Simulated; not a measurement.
Entries from a set of simulations; values are calculated unless marked as measured.

## Simulated STM of Nb(110)-(2x1)-Gd surface alloy

The cell holds 8 atoms: 7 Nb and 1 Gd. Cell: a = 5.716 Å, b = 2.858 Å, c = 24.812 Å, α = 90.0°, β = 90.0°, γ = 70.5°. Vacuum lies along c.

```
Nb Gd
1.0
     5.71577    0.00000    0.00000
     0.95263    2.69444    0.00000
     0.00000    0.00000   24.81236
Nb Gd
7 1
Direct
  0.00000 0.00000 0.34257
  0.50000 0.00000 0.34257
  0.25000 0.50000 0.43662
  0.75000 0.50000 0.43662
  0.00213 0.99582 0.52924
  0.49787 0.00418 0.52924
  0.25000 0.50000 0.61471
  0.75000 0.50000 0.64172
```

| Item | Value |
| --- | --- |
| method | plane-wave DFT, PBE-D3(BJ), built-in PAW; Tersoff-Hamann images (and 3 further levels or steps) |
| program | unnamed code |
| settings of one run | cutoff 420 eV, 12×22×1 k-mesh, Fermi-Dirac occupations, smearing width 0.05 eV, collinear spin, surface Nb(110)-(2x1)-Gd surface alloy, biases (-0.05, -0.4, -1.2, 0.05, 0.4, 1.2) V, heights (3.5) Å, PAW set soft 2, starting moments 0 0 0 0 0 0 0 7 μB |
| cost | 5 runs, 15 min in all on 4 threads of Intel Xeon Platinum 8488C (Sapphire Rapids), shared host (the runs of this entry) |
| notes | The run is spin-polarised, with a total moment of 7.44 μB a cell (absolute 7.71). The program’s warnings: published levels not confirmed and xc potential rough in thin density. Windows of 0.1 eV or less hold few states of the mesh, so their images are sensitive to sampling. The in-plane cell was held at the value typed in, not relaxed. Spin-orbit coupling is left out, which matters for the bands of elements this heavy. |
| work function | 3.32 eV |
| filled states, sample bias -0.05 V, setpoint the mean density at 3.5 Å | corrugation 0.079 Å, highest 1.4 Å off the nearest upper atom (Nb) |
| filled states, sample bias -0.4 V, setpoint the mean density at 3.5 Å | corrugation 0.11 Å, highest 1.0 Å off the nearest upper atom (Nb) |
| filled states, sample bias -1.2 V, setpoint the mean density at 3.5 Å | corrugation 0.12 Å, highest 1.1 Å off the nearest upper atom (Nb) |
| empty states, sample bias +0.05 V, setpoint the mean density at 3.5 Å | corrugation 0.20 Å, highest 1.4 Å off the nearest upper atom (Nb) |
| empty states, sample bias +0.4 V, setpoint the mean density at 3.5 Å | corrugation 0.12 Å, highest 1.4 Å off the nearest upper atom (Gd) |
| empty states, sample bias +1.2 V, setpoint the mean density at 3.5 Å | corrugation 0.45 Å, highest 1.4 Å off the nearest upper atom (Gd) |

The bright spots lie over a site between the upper atoms or, by bias and height, over a point to the side of Nb in the filled states and over a site between the upper atoms in the empty states, with corrugations from 0.079 to 0.45 Å. Between 3 and 5 Å the density falls as exp(−2κz) with κ from 0.81 to 0.98 Å⁻¹, so the current drops by a factor of 5.1 to 7.1 per ångström.

[Logs are printed without paths, hosts, clocks, repeated set-up lines and the standing remarks that a program may print on its own settings, such as how far it seeks lower states.]

[Hosts, paths, dates, database ids (printed as entryN), source tags and the programs' standing remarks are cut or masked in the printed files.]
